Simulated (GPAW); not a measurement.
Computed results, one entry a study.

**Core-hole calculation of the Zn K edge in zinc-blende (ZnS)₁₋ₓ(ZnSe)ₓ at x = 0.5**

The cell holds 16 atoms: 8 Zn, 4 S and 4 Se. Its edges and angles: a = 7.833 Å, b = 7.833 Å, c = 7.833 Å, α = 60.0°, β = 60.0°, γ = 60.0°. 16-atom zinc-blende cell, 4 of 8 S sites taken by Se at random, lattice constants typed for the ends and interpolated (Vegard), atoms relaxed.

| Property | Result |
| --- | --- |
| method | X-ray absorption from dipole matrix elements to empty bands, plane-wave PAW LDA (and 2 further levels or steps) |
| program | GPAW 26.7.0 |
| settings of one run | absorber element Zn, edge K, core hole XCH, cutoff 400 eV, 3×3×3 k-mesh, smearing width 0.04 eV, charge keyword -1 e, hole distance 7.833 Å, k mesh spectrum 4×4×4, empty bands 174, core width tabulated 1.67 eV |
| cost | 6 runs, 20 min in all on 4 MPI ranks of Arm Neoverse V2, shared host (the runs of this entry) |
| absorber and edge | Zn K, atom 3 of the ground-state input (counted from 1) |
| surroundings | 2 S at 2.35 Å and 2 Se at 2.44 Å (distorted tetrahedral) |
| highest intensity below 24 eV | 5.0 eV above the zero, height 2.03 |
| photon energy of the zero, with the added terms | 9642.4 eV (raw 9673.2 eV; LDA puts this hole about 19 eV below PBE, itself good to a few eV) |

The Zn K edge of atom 3, with 2 S at 2.35 Å and 2 Se at 2.44 Å (distorted tetrahedral), has its highest intensity of the first 24 eV at 5.0 eV above the zero, near 9647 eV in photon energy (LDA puts this hole about 19 eV below PBE, itself good to a few eV), 2.0 times the mean level of the first 20 eV (Gaussian full width 1.67 eV up to 4 eV, rising linearly to 3.5 eV at 25 eV). The script folds with a Gaussian, whereas the core hole's own line is a Lorentzian, so the onset is too steep and the first peak too high.

[Hosts, paths, dates, database ids (printed as entryN), source tags and the programs' standing remarks are cut or masked in the printed files.]

[Lists of maxima count a maximum above −3 eV only where it reaches 4 % of the highest in the window and stands out from its surroundings by 2 % of it (1.5 % where it reaches 55 %); shoulders and weaker maxima are passed over, and of the rest the first, up to two pre-edge ones and the few strongest are named.]
